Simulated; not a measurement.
# Mo/MgO/NbN: the effect of an inserted layer, part 7 of 7

The clean Mo/MgO/NbN junction against two with a changed interface. The lower electrode is Mo bcc(001), the upper one NbN rock salt(001); the barrier is MgO rock salt(001) (non-polar). In the first transport cell, after relaxation, the nearest pair of electrode and barrier is Mo–O at 2.24 Å, along the normal, at the lower face and N–Mg at 2.12 Å, along the normal, at the upper one. Added layers are forced onto the same net, whatever their own spacing. All share a net of side 3.078 Å, which strains the lower electrode by -2.3 %, the upper one by -1.5 % and the barrier by +2.4 %, against typed lattice constants near PBE's. The first steps treat the bulk electrodes alone.

PBE DFT, plane waves, PAW files (the session's first sound run).

So far, transmission at the Fermi level (a spin, zone mean): step 5 (transmission over a wide range of energy, inserted clean, atomic planes in the …) 8.0e-5; step 6 (conductance on a fine mesh, inserted clean, atomic planes in the barrier 4) 7.7e-5; step 8 (T(E) of the junction, inserted 1 monolayer of W at the left face, gap between …) 7.4e-5; step 9 (conductance, inserted 1 monolayer of W at the left face, gap between the …) 7.2e-5; step 11 (T(E) of the junction, inserted 2 monolayer of Cu at the left face, gap .

## Step 12: Conductance on a fine mesh, inserted 2 monolayer of Cu at the left face, gap between the electrodes 13.31 Å

Level of this step: PBE DFT, plane waves, PAW files; ballistic transmission by layer matching between semi-infinite leads.

The conductance of the changed junction, on the mesh and energies of the first conductance run.

The input, input.yaml:

```yaml
crystal:
  lattice:
    - [3.078, 0.0, 0.0]
    - [0.0, 3.078, 0.0]
    - [0.0, 0.0, 67.8079839348]
  atoms:
    - { symbol: Mo, position: [0.0, 0.0, 0.1032326814] }
    - { symbol: Mo, position: [0.5, 0.5, 0.1269868348] }
    - { symbol: Mo, position: [0.0, 0.0, 0.1507409881] }
    - { symbol: Mo, position: [0.5, 0.5, 0.1744951415] }
    - { symbol: Mo, position: [0.0, 0.0, 0.1982492949] }
    - { symbol: Mo, position: [0.5, 0.5, 0.2220034483] }
    - { symbol: Mo, position: [0.0, 0.0, 0.2457576017] }
    - { symbol: Mo, position: [0.5, 0.5, 0.2695117551] }
    - { symbol: Mo, position: [0.0, 0.0, 0.2932659085] }
    - { symbol: Mo, position: [0.5, 0.5, 0.3170200619] }
    - { symbol: Mo, position: [0.0, 0.0, 0.33921341] }
    - { symbol: Cu, position: [0.5, 0.5, 0.3618594655] }
    - { symbol: Cu, position: [0.0, 0.0, 0.3792293168] }
    - { symbol: O, position: [0.0, 0.0, 0.4103931567] }
    - { symbol: Mg, position: [0.5, 0.5, 0.4087480276] }
    - { symbol: O, position: [0.5, 0.5, 0.4408698287] }
    - { symbol: Mg, position: [0.0, 0.0, 0.44057274] }
    - { symbol: O, position: [0.0, 0.0, 0.471897127] }
    - { symbol: Mg, position: [0.5, 0.5, 0.4714081376] }
    - { symbol: O, position: [0.5, 0.5, 0.5029675125] }
    - { symbol: Mg, position: [0.0, 0.0, 0.5023423969] }
    - { symbol: "N", position: [0.0, 0.0, 0.5337107305] }
    - { symbol: Nb, position: [0.5, 0.5, 0.5373407634] }
    - { symbol: "N", position: [0.5, 0.5, 0.5684790747] }
    - { symbol: Nb, position: [0.0, 0.0, 0.5684790747] }
    - { symbol: "N", position: [0.0, 0.0, 0.6013078991] }
    - { symbol: Nb, position: [0.5, 0.5, 0.6013078991] }
    - { symbol: "N", position: [0.5, 0.5, 0.6341367235] }
    - { symbol: Nb, position: [0.0, 0.0, 0.6341367235] }
    - { symbol: "N", position: [0.0, 0.0, 0.6669655478] }
    - { symbol: Nb, position: [0.5, 0.5, 0.6669655478] }
    - { symbol: "N", position: [0.5, 0.5, 0.6997943722] }
    - { symbol: Nb, position: [0.0, 0.0, 0.6997943722] }
    - { symbol: "N", position: [0.0, 0.0, 0.7326231966] }
    - { symbol: Nb, position: [0.5, 0.5, 0.7326231966] }
    - { symbol: "N", position: [0.5, 0.5, 0.765452021] }
    - { symbol: Nb, position: [0.0, 0.0, 0.765452021] }
    - { symbol: "N", position: [0.0, 0.0, 0.7982808454] }
    - { symbol: Nb, position: [0.5, 0.5, 0.7982808454] }
    - { symbol: "N", position: [0.5, 0.5, 0.8311096698] }
    - { symbol: Nb, position: [0.0, 0.0, 0.8311096698] }
    - { symbol: "N", position: [0.0, 0.0, 0.8639384942] }
    - { symbol: Nb, position: [0.5, 0.5, 0.8639384942] }
    - { symbol: "N", position: [0.5, 0.5, 0.8967673186] }
    - { symbol: Nb, position: [0.0, 0.0, 0.8967673186] }
kpoints:
  mp_grid: { grid: [10, 10, 1] }
scf:
  occupations: { method: fermi_dirac, width: 0.1 }
  max_iter: 150
hamiltonian:
  xc: pbe
output:
  transmission:
    kmesh: [26, 26]
    e_range: [-0.26, 0.27]
    de: 0.0375
    leads: [[4, 5], [33, 35]]
```

Launch:

```
$ dft run input.yaml --threads 4 --pin off --max-ram 12288MiB --backend cpu --events-out ev --progress --plain --runs-dir out
```

Numbers of over 12 decimals in the logs are rounded to 6 here.

Output:

```text
[...]
Crystal: 45 atoms, lattice volume = 642.419 Å³
Basis set: ecut = 420 eV, 12603 PW (Γ)
Bands: 284, of which v1, the nominal top of the filled ones, is band 236 counted from 1 (235 counted from 0)
Symmetry: 8 space group operations
[...]
k-points: 21 of 100
[...]
channels       : 1.606509e0 a spin
[...]
slowest decay  : 0.0306 /Å at (0.3846, 0.3462)
[...]
filled         : 23.5 meV over the level at which it is neutral
    channels       : 1.784024e0 a spin
[...]
slowest decay  : 0.0071 /Å at (0.3846, 0.3462)
  junction   : crystal 0 to crystal 1, 14.95 to 47.87 Å
    transmission   : 2.350399e-4 a spin
[...]
resistance     : 5.1366e0 Ω µm² beyond half of each lead's own
[key lines of the parts left out:]
SCF converged after 12 iterations
Free energy (F): -136996.862249 eV
Fermi energy:    15.110191 eV
```

It took 10 min on 4 threads of Arm Neoverse V1, shared host; peak memory 5.3 GiB; 34 min of CPU time.

G = 1.9e11 S/m² (1/G = 5.14 Ω µm²), 3.1 times the clean junction. The largest error estimate is 49 %, from the leads' potential steps. In the worse lead the potential repeats within 56 meV, which the program flags as too much for a lead, so G carries that doubt.

## Step 13: The runs side by side

This step: Conductance with and without an inserted layer.

No new run: the results side by side.

Ladder, by row:

```
                             level        run  G (S/m²)  resistance beyond half of each lead's own (Ω µm²)  core seconds
                             clean  converged   6.32e10                                              15.81          1584
 1 monolayer of W at the left face  converged   6.07e10                                              16.47          1678
2 monolayer of Cu at the left face  converged   1.95e11                                              5.137          2041
```

## Step 14: A repeat with changed settings

This step: PBE DFT, plane waves, PAW files; ballistic transmission by layer matching between semi-infinite leads; changed: output.transmission.kmesh = [9, 9], output.transmission.leads = null.

System of this step: Mo/MgO/NbN. The cell holds 43 atoms: 11 Mo, 4 O, 4 Mg, 12 N and 12 Nb. Cell: a = 3.078 Å, b = 3.078 Å, c = 65.154 Å, α = 90.0°, β = 90.0°, γ = 90.0°. Regions: left electrode, 11 atoms (11 Mo); barrier, 8 atoms (4 O and 4 Mg); right electrode, 24 atoms (12 N and 12 Nb). Vacuum lies along c.

This run repeats an earlier one, its twin (the spectrum run, 4 atomic planes between the electrodes, clean), with two settings changed (output.transmission.kmesh, output.transmission.leads; files written aside). It is meant to test whether the mesh across the current is converged and whether the program finds a usable lead, or takes the one named. Where the input is shown as a difference, that is against the step before, not the twin.

The input, input.yaml:

```yaml
crystal:
  lattice:
    - [3.078, 0.0, 0.0]
    - [0.0, 3.078, 0.0]
    - [0.0, 0.0, 65.1537983488]
  atoms:
    - { symbol: Mo, position: [0.0, 0.0, 0.1074380954] }
    - { symbol: Mo, position: [0.5, 0.5, 0.1321599273] }
    - { symbol: Mo, position: [0.0, 0.0, 0.1568817592] }
    - { symbol: Mo, position: [0.5, 0.5, 0.1816035911] }
    - { symbol: Mo, position: [0.0, 0.0, 0.206325423] }
    - { symbol: Mo, position: [0.5, 0.5, 0.2310472549] }
    - { symbol: Mo, position: [0.0, 0.0, 0.2557690868] }
    - { symbol: Mo, position: [0.5, 0.5, 0.2804909188] }
    - { symbol: Mo, position: [0.0, 0.0, 0.3052127507] }
    - { symbol: Mo, position: [0.5, 0.5, 0.3299345826] }
    - { symbol: Mo, position: [0.0, 0.0, 0.3520060404] }
    - { symbol: O, position: [0.0, 0.0, 0.3863400814] }
    - { symbol: Mg, position: [0.5, 0.5, 0.3848239729] }
    - { symbol: O, position: [0.5, 0.5, 0.4179389753] }
    - { symbol: Mg, position: [0.0, 0.0, 0.417893529] }
    - { symbol: O, position: [0.0, 0.0, 0.4502246756] }
    - { symbol: Mg, position: [0.5, 0.5, 0.4499469944] }
    - { symbol: O, position: [0.5, 0.5, 0.4825109136] }
    - { symbol: Mg, position: [0.0, 0.0, 0.4821133175] }
    - { symbol: "N", position: [0.0, 0.0, 0.5146824811] }
    - { symbol: Nb, position: [0.5, 0.5, 0.5185581872] }
    - { symbol: "N", position: [0.5, 0.5, 0.5509001054] }
    - { symbol: Nb, position: [0.0, 0.0, 0.5509001054] }
    - { symbol: "N", position: [0.0, 0.0, 0.5850662853] }
    - { symbol: Nb, position: [0.5, 0.5, 0.5850662853] }
    - { symbol: "N", position: [0.5, 0.5, 0.6192324652] }
    - { symbol: Nb, position: [0.0, 0.0, 0.6192324652] }
    - { symbol: "N", position: [0.0, 0.0, 0.6533986452] }
    - { symbol: Nb, position: [0.5, 0.5, 0.6533986452] }
    - { symbol: "N", position: [0.5, 0.5, 0.6875648251] }
    - { symbol: Nb, position: [0.0, 0.0, 0.6875648251] }
    - { symbol: "N", position: [0.0, 0.0, 0.721731005] }
    - { symbol: Nb, position: [0.5, 0.5, 0.721731005] }
    - { symbol: "N", position: [0.5, 0.5, 0.7558971849] }
    - { symbol: Nb, position: [0.0, 0.0, 0.7558971849] }
    - { symbol: "N", position: [0.0, 0.0, 0.7900633649] }
    - { symbol: Nb, position: [0.5, 0.5, 0.7900633649] }
    - { symbol: "N", position: [0.5, 0.5, 0.8242295448] }
    - { symbol: Nb, position: [0.0, 0.0, 0.8242295448] }
    - { symbol: "N", position: [0.0, 0.0, 0.8583957247] }
    - { symbol: Nb, position: [0.5, 0.5, 0.8583957247] }
    - { symbol: "N", position: [0.5, 0.5, 0.8925619046] }
    - { symbol: Nb, position: [0.0, 0.0, 0.8925619046] }
kpoints:
  mp_grid: { grid: [10, 10, 1] }
scf:
  occupations: { method: fermi_dirac, width: 0.1 }
  max_iter: 150
hamiltonian:
  xc: pbe
output:
  transmission: { kmesh: [9, 9], e_range: [-3, 3], de: 0.1 }
  dos: { projected: true, e_range: [-6, 5], de: 0.05 }
  write_potential: true
  write_density: true
  volumetric_format: npy
```

Output:

```text
[...]
Crystal: 43 atoms, lattice volume = 617.273 Å³
Basis set: ecut = 420 eV, 12113 PW (Γ)
Bands: 261, of which v1, the nominal top of the filled ones, is band 217 counted from 1 (216 counted from 0)
Symmetry: 8 space group operations
[...]
k-points: 21 of 100
[...]
SCF iter   1: F=—  HF=-123747.189626 eV  |F-HF|=—  |Δ(HF+E_count)|=         —  Δρ=1.57e-2  dr2=3.35e2  ethr=1.77e-3  ⟨swp⟩=7.3  Hψ=23993  notcnv=0
[...]
SCF iter  10: F=-123746.495473 eV  HF=-123746.495473 eV  |F-HF|=6.63e-8  |Δ(HF+E_count)|=   4.59e-8  Δρ=1.78e-6  dr2=8.86e-8  ethr=2.30e-11  ⟨swp⟩=5.7  Hψ=19699  notcnv=0
SCF 1 converged in 10 iterations: F = -123746.495473 eV  dr2 = 8.86e-8
[...]
transmission: 275 of 2745 steps passed
transmission: 549 of 2745 steps passed
[...]
transmission: 2745 of 2745 steps passed
[...]
SCF converged after 10 iterations
Free energy (F): -123746.495473 eV
[...]
Internal energy: -123745.795222 eV  (E = F + TS)
E sigma→0 (E₀):  -123746.145348 eV
Entropy (-TS):   -0.700251 eV (-16.285 meV/atom)
Fermi energy:    15.100288 eV
[...]
--- Band table (eV; the first three rows and the last of 21) ---
  k-point 0: bands = [... 213 lower, 14.1133, 14.1338, 14.2081, 14.2081, 14.3079, 14.3183, 14.4963, 14.4963, ... 40 higher]
  k-point 1: bands = [... 213 lower, 13.9940, 14.0731, 14.1387, 14.1956, 14.3870, 14.4615, 14.4978, 14.5864, ... 40 higher]
  k-point 2: bands = [... 213 lower, 14.1579, 14.2141, 14.2357, 14.2755, 14.3008, 14.3127, 14.3575, 14.6602, ... 40 higher]
  k-point 20: bands = [... 213 lower, 15.1984, 15.1984, 15.8782, 15.8782, 16.2122, 16.2122, 16.4813, 16.5756, ... 40 higher]
--- Transmission ---
  basis      : 89 plane waves across, 123 finite elements along
  points     : 15, standing for a mesh of 9 x 9
[...]
channels       : 1.481481e0 a spin
[...]
slowest decay  : 0.0642 /Å at (0.3333, 0.1111)
[...]
channels       : 1.679012e0 a spin
[...]
slowest decay  : 0.0175 /Å at (0.4444, 0.3333)
  junction   : crystal 0 to crystal 1, 14.95 to 45.21 Å
    transmission   : 6.322635e-5 a spin
[...]
junction   : crystal 0 to crystal 0, 14.95 to 78.49 Å
    transmission   : 1.171956e-11 a spin
[...]
junction   : crystal 1 to crystal 0, 47.44 to 78.49 Å
    transmission   : 1.760160e-8 a spin
[...]
junction   : crystal 1 to crystal 1, 47.44 to 110.37 Å
    transmission   : 5.767941e-14 a spin
[...]
```

It took 7.6 min on 4 threads; peak memory 5.5 GiB; 29 min of CPU time.

Residual by cycle:

cycle, log10 residual and a bar from the least value:
```
        1        2.5 ##############################
        2        1.1 ##########################
        3       -0.1 ######################
        4       -1.3 ##################
        5       -3.0 #############
        6       -4.0 ##########
        7       -4.2 #########
        8       -4.9 #######
        9       -5.8 ####
       10       -7.1
```

The run finished with changed settings (output.transmission.kmesh = [9, 9] and output.transmission.leads = null); it serves as a test.

The transmission at the Fermi level, both spins, is 1.3e-4 against 1.6e-4 in the twin: a change of -21 %.

The two runs compared:

```
                                           quantity  this run  sound run  difference
transmission at the Fermi level (a spin, zone mean)  6.323e-5   8.001e-5     -1.7e-5
                         channels of the lower lead    1.4815     1.4028      0.0787
                         channels of the upper lead    1.6790      1.875      -0.196
```

One result that differs is the transmission at the Fermi level (a spin, zone mean), 6.3e-5 against 8.0e-5.

## Step 15: Summary of results

| Quantity | Value |
| --- | --- |
| conductance, clean | 6.3e10 S/m² |
| conductance, 1 monolayer of W at the left face | 6.1e10 S/m² |
| conductance, 2 monolayer of Cu at the left face | 1.9e11 S/m² |

With 1 monolayer of W at the left face the conductance is 0.96 times that of the clean junction, a change inside the error estimates. With 2 monolayer of Cu at the left face the conductance is 3.1 times that of the clean junction. The program's largest error estimate on these conductances is 65 %, from the leads' potential steps, in the run that gave 6.3e10 S/m². In 3 of these 3 runs a lead's potential steps by more than 25 meV, which the program flags as too much. No spin-orbit coupling, phonons, disorder or image charges enter; the interfaces are ordered, one cell wide and lattice-matched by strain. Semilocal gaps are too small, which can bring a band edge of the barrier nearer to the Fermi level than it is.

[Logs are printed without paths, hosts, clocks, repeated set-up lines and the standing remarks that a program may print on its own settings, such as how far it seeks lower states.]

[Hosts, paths, dates, database ids (printed as entryN), source tags and the programs' standing remarks are cut or masked in the printed files.]
